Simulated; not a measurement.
# From HSE06 to G0W0: H6PbCI3N (CH3NH3PbI3), part 3 of 3

How far does one-shot GW move the HSE06 gap of H6PbCI3N (CH3NH3PbI3)?

HSE06, then G0W0 on it, plane waves, PAW. Known limits of the many-body steps: finite bands, screening cutoff and k mesh; no spin-orbit coupling in G0W0.

So far. Step 2 (HSE06 levels on the mesh and at listed points): Over mesh and listed points the gap is 2.270 eV, direct, at k = (0.500, 0.500, 0.500). Step 3 (The quasiparticle correction): Over 19 of 36 irreducible mesh points the G0W0 gap is 2.704 eV, direct, at k = (-0.500, -0.500, -0.500). The HSE06 gap of this run on the mesh is 2.206 eV. The two states that bound the G0W0 gap lie that far apart at the start, so the correction of the gap is 2.704 − 2.206 = +0.498 eV.

The structure was built from a prototype and need not be the compound's stable phase.

In doubt: masses and optical values from hybrid runs of this build are listed as unsure (step 3), which bears on the screening that GW takes from such a start.

### Step 4. Spin-orbit coupling in HSE06

This run has two-component orbitals with spin-orbit coupling.

This step: DFT, HSE06 with spin-orbit coupling, plane waves, PAW.

Input file input.yaml:

```yaml
crystal:
  lattice:
    - [6.2011612532, 0.0214916833, 0.0032272617]
    - [0.0214916833, 6.2709941061, -0.0028709233]
    - [0.0032272617, -0.0028709233, 6.1090437724]
  atoms:
    - { symbol: C, position: [0.9112110935, 0.9576718953, 0.9996988103] }
    - { symbol: "N", position: [0.126346717, 0.0579547956, 0.0002658709] }
    - { symbol: H, position: [0.9323985377, 0.783606171, 0.9983685453] }
    - { symbol: H, position: [0.2162203099, 1.015149571, 0.8617758637] }
    - { symbol: H, position: [0.823409493, 0.0090650962, 0.8525145161] }
    - { symbol: H, position: [0.118950993, 0.2237687831, 0.0012519658] }
    - { symbol: H, position: [0.8233506839, 0.0072511031, 0.1477688963] }
    - { symbol: H, position: [0.2160093061, 1.0138886177, 0.1381943464] }
    - { symbol: Pb, position: [0.4884799531, 0.4861077303, 0.4999309968] }
    - { symbol: I, position: [0.4222418864, 0.5429610874, -2.66964e-05] }
    - { symbol: I, position: [0.4383537462, -0.0159519279, 0.5001482389] }
    - { symbol: I, position: [-0.0264469183, 0.4177691413, 0.4998244199] }
kpoints:
  mp_grid: { grid: [2, 2, 2] }
  band_path:
    path: [[0.0, 0.0, 0.0], [0.5, 0.0, 0.0], [0.5, 0.5, 0.0], [0.5, 0.5, 0.5]]
    npoints: 1
hamiltonian:
  xc: hse06
scf:
  occupations: { method: fixed }
  n_extra_bands: 16
magnetization:
  noncollinear: true
  spin_orbit: true
output:
  eigenvalues: true
```

On the command line:

```sh
dft run input.yaml --threads 3 --pin off --max-ram 92160MiB --backend cuda --events-out ev --progress --plain --runs-dir out --devices 1 --max-vram 13GiB  # rebuilt from the run's record
```

Numbers of over 12 decimals in the logs are rounded to 6 here.

Output:

```text
[...]
GPUs: using 1 of 1 available (devices: 1).
[...]
non-collinear run that drives no moment, with spin-orbit: no starting moment large enough to seed its density (crystal.atoms[].spin), no starting occupations that ask for one, no magnetisation constraint and no magnetic field, so the semilocal B_xc is pinned to zero
[...]
GPU FFT provider: cuFFT
GPU libraries: cuBLAS 13.8.2, cuFFT 12.4.0, cuSOLVER 12.3.4
Crystal: 12 atoms, lattice volume = 237.562 Å³
Basis set: ecut = 420 eV, 4641 PW (Γ)
Bands: 96, of which v1, the nominal top of the filled ones, is band 80 counted from 1 (79 counted from 0)
Symmetry: 1 space group operations + 1 with time reversal
[...]
k-points: 8
Projection manifold: j_resolved (fully-relativistic pseudo-atomic orbitals)
[...]
GPU buffer pool allocated for 91125 grid points (all kernels)
[...]
SCF iter   1: F=—  HF=-35229.130222 eV  |F-HF|=—  |Δ(HF+E_count)|=         —  Δρ=5.87e-2  dr2=7.66e0  dr2_m=0.00e0 (ungated)  ethr=1.00e-1  |M|=0.00e0 ∫|m|=0.00e0 μB  |m|>n=0.0e0 m-floor=0.0e0 τ_xc=0.0e0  β_m=0.30  ⟨swp⟩=5.9  Hψ=2815  notcnv=0
[...]
SCF iter   6: F=-35226.984298 eV  HF=-35226.984295 eV  |F-HF|=3.07e-6  |Δ(HF+E_count)|=   2.14e-5  Δρ=1.86e-4  dr2=4.73e-5  dr2_m=0.00e0 (ungated)  ethr=7.23e-7  |M|=0.00e0 ∫|m|=0.00e0 μB  |m|>n=0.0e0 m-floor=0.0e0 τ_xc=0.0e0  ⟨swp⟩=4.0  Hψ=2236  notcnv=0
SCF 1 stopped early in 6 iterations: F = -35226.984298 eV  dr2 = 4.73e-5
[...]
GPU FFT provider: cuFFT
GPU libraries: cuBLAS 13.8.2, cuFFT 12.4.0, cuSOLVER 12.3.4
[...]
SCF 3 converged in 3 iterations: F = -35201.485285 eV  dr2 = 5.20e-8
[...]
Magnetization: |M| = 0.0000 μB,  M = (+0.0000, +0.0000, +0.0000) μB
Absolute magnetization: 0.0000 μB (∫|m|)
  site 0: m = (+0.0000, +0.0000, +0.0000) μB, |m| = 0.0000 μB  (R = 0.45 Å)
  site 1: m = (+0.0000, +0.0000, +0.0000) μB, |m| = 0.0000 μB  (R = 0.43 Å)
  site 2: m = (+0.0000, +0.0000, +0.0000) μB, |m| = 0.0000 μB  (R = 0.45 Å)
  site 3: m = (+0.0000, +0.0000, +0.0000) μB, |m| = 0.0000 μB  (R = 0.43 Å)
  site 4: m = (+0.0000, +0.0000, +0.0000) μB, |m| = 0.0000 μB  (R = 0.45 Å)
  site 5: m = (+0.0000, +0.0000, +0.0000) μB, |m| = 0.0000 μB  (R = 0.43 Å)
  site 6: m = (+0.0000, +0.0000, +0.0000) μB, |m| = 0.0000 μB  (R = 0.45 Å)
  site 7: m = (+0.0000, +0.0000, +0.0000) μB, |m| = 0.0000 μB  (R = 0.43 Å)
  site 8: m = (+0.0000, +0.0000, +0.0000) μB, |m| = 0.0000 μB  (R = 1.25 Å)
  site 9: m = (+0.0000, +0.0000, +0.0000) μB, |m| = 0.0000 μB  (R = 1.14 Å)
  site 10: m = (+0.0000, +0.0000, +0.0000) μB, |m| = 0.0000 μB  (R = 1.08 Å)
  site 11: m = (+0.0000, +0.0000, +0.0000) μB, |m| = 0.0000 μB  (R = 1.25 Å)
Free energy (F): -35201.485285 eV
Frozen-core exchange: fock
[...]
Internal energy: -35201.485285 eV  (E = F + TS)
E sigma→0 (E₀):  -35201.485285 eV
Fermi energy:    3.621337 eV
[...]
--- Band table (eV; the first three rows and the last of 8) ---
  k-point 0: bands = [... 76 lower, 2.3288, 2.3288, 2.4890, 2.4890, 7.8084, 7.8084, 8.1028, 8.1028, ... 12 higher]
  k-point 1: bands = [... 76 lower, 2.3459, 2.3459, 2.8451, 2.8451, 6.4477, 6.4477, 8.4690, 8.4690, ... 12 higher]
  k-point 2: bands = [... 76 lower, 2.3392, 2.3392, 2.7942, 2.7942, 6.1263, 6.1263, 8.5258, 8.5258, ... 12 higher]
  k-point 7: bands = [... 76 lower, 2.7570, 2.7570, 3.6213, 3.6213, 4.8219, 4.8219, 6.2713, 6.2713, ... 12 higher]
```

It took 50 s on 1 × NVIDIA H100 80GB HBM3 (shared by 6 runs) with 3 threads of AMD EPYC 7R13 (Zen 3), shared host; peak memory 1.9 GiB.

This step gave:

```
gap                     : 1.201 eV
valence top at          : R
conduction bottom at    : R
least direct gap        : 1.201 eV
exact-exchange fraction : 0.25
```

Over mesh and listed points the gap is 1.201 eV, direct, at k = (0.500, 0.500, 0.500). HSE06+SOC against HSE06: 1.201 − 2.270 = −1.069 eV, with the same mesh, set of files (read in its fully relativistic form for the spin-orbit run) and cutoff, and both edges at the same k points. The spin-orbit run sees mesh and listed points alone, so its gap is an upper bound: the coupling can move an edge off these points, the more so as this crystal has no centre of inversion, and the change over the zone, its sign included where it is small, is not known.

### Step 5. Side by side

Each gap is the least one over the points named; times are wall times on shared hosts, not benchmarks. A G0W0 time includes the run's own self-consistent start. Runs with listed points see these and the mesh alone, so an edge that moves elsewhere is missed. Symmetry makes (0.500, 0.500, 0.500) and (-0.500, -0.500, -0.500) one point.

| level | mesh | files, cutoff | bands summed, screening | points | gap (eV) | valence top | conduction bottom | least direct gap (eV) | time |
| --- | --- | --- | --- | --- | --- | --- | --- | --- | --- |
| HSE06 | 2×2×2 | soft_2 PAW, 420 eV | - | mesh and listed points | 2.270 | (0.500, 0.500, 0.500) | (0.500, 0.500, 0.500) | 2.270 | 19 s |
| HSE06+SOC | 2×2×2 | soft_2 PAW, 420 eV | - | mesh and listed points | 1.201 | (0.500, 0.500, 0.500) | (0.500, 0.500, 0.500) | 1.201 | 50 s |
| G0W0@HSE06 | 4×4×4 | soft_2 PAW, 420 eV | 411, 78 eV | 19 of 36 irreducible mesh points | 2.704 | (-0.500, -0.500, -0.500) | (-0.500, -0.500, -0.500) | 2.704 | 6.8 min |

### Step 6. Outcome

```json
{
  "HSE06 gap over mesh and listed points": "2.270 eV, direct, at k = (0.500, 0.500, 0.500)",
  "G0W0@HSE06 gap over 19 of 36 irreducible mesh points": "2.704 eV, direct, at k = (-0.500, -0.500, -0.500)",
  "HSE06+SOC gap over mesh and listed points": "1.201 eV",
  "GW settings": "4×4×4 mesh, 371 empty bands, screening to 78 eV",
  "known limits": "finite bands, screening cutoff and k mesh; no spin-orbit coupling in G0W0"
}
```

Over 19 of 36 irreducible mesh points the G0W0 gap is 2.704 eV, direct, at k = (-0.500, -0.500, -0.500). The HSE06 gap of this run on the mesh is 2.206 eV. The two states that bound the G0W0 gap lie that far apart at the start, so the correction of the gap is 2.704 − 2.206 = +0.498 eV. The valence state moves by 3.353 − 3.548 = −0.195 eV and the conduction state by 6.057 − 5.754 = +0.303 eV, on the run's own scale; how far single levels stand from their limit in bands is not shown. Both edges that HSE06 shows over mesh and listed points lie at k points where levels were corrected. Levels at other points were not corrected, so a lower G0W0 gap elsewhere in the zone is not ruled out. No second run with other bands and screening cutoff is shown, so the distance to the basis limit is not known. On another start, G0W0@PBEsol runs of this series (4×4×4 mesh, soft_2 PAW; not shown as steps) give 2.317 eV with 242 bands and 52 eV and 2.483 eV with 839 bands and 130 eV. G0W0 on other starts in this series, not shown as steps and not all at these settings: 2.317 eV on PBEsol (4×4×4, soft_2 PAW, 242 bands, 52 eV). HSE06+SOC against HSE06: 1.201 − 2.270 = −1.069 eV, with the same mesh, set of files (read in its fully relativistic form for the spin-orbit run) and cutoff, and both edges at the same k points. The spin-orbit run sees mesh and listed points alone, so its gap is an upper bound: the coupling can move an edge off these points, the more so as this crystal has no centre of inversion, and the change over the zone, its sign included where it is small, is not known. What spin-orbit coupling does to the G0W0 levels was not computed, so no sum with the G0W0 gap is formed. The G0W0 runs are scalar-relativistic. No pair of G0W0 runs that differ in the mesh alone is shown (4×4×4 is a supercell whose nearest images lie 24 Å apart), so the error from the mesh is not known here. G0W0 is shown with one set of atomic data (soft_2 PAW), so the error from the files is not known here.

[Paths, hosts, dates, memory and timing lines, banners, echoed tables and standing remarks are left out of the program output.]

[Logs are printed without paths, hosts, clocks, repeated set-up lines and the standing remarks that a program may print on its own settings, such as how far it seeks lower states.]

[Runs of the session that timed out or met a known fault of the program may be left out.]

[Cells called generated may have been cut or substituted from an entry of the Crystallography Open Database or the Materials Project.]

[Hosts, paths, dates, database ids (printed as entryN), source tags and the programs' standing remarks are cut or masked in the printed files.]

[Where an RPA ε∞ is given, it is that of the G0W0 mesh and is not shown converged in it. Names of k-points follow the symmetry that the program found, which can be lower than the space group named. Band edges on a path are those of the sampled points; other points can move an edge, and change direct to indirect where valleys lie close.]

[Hybrid gaps are those of their k-mesh and are not shown converged in it.]
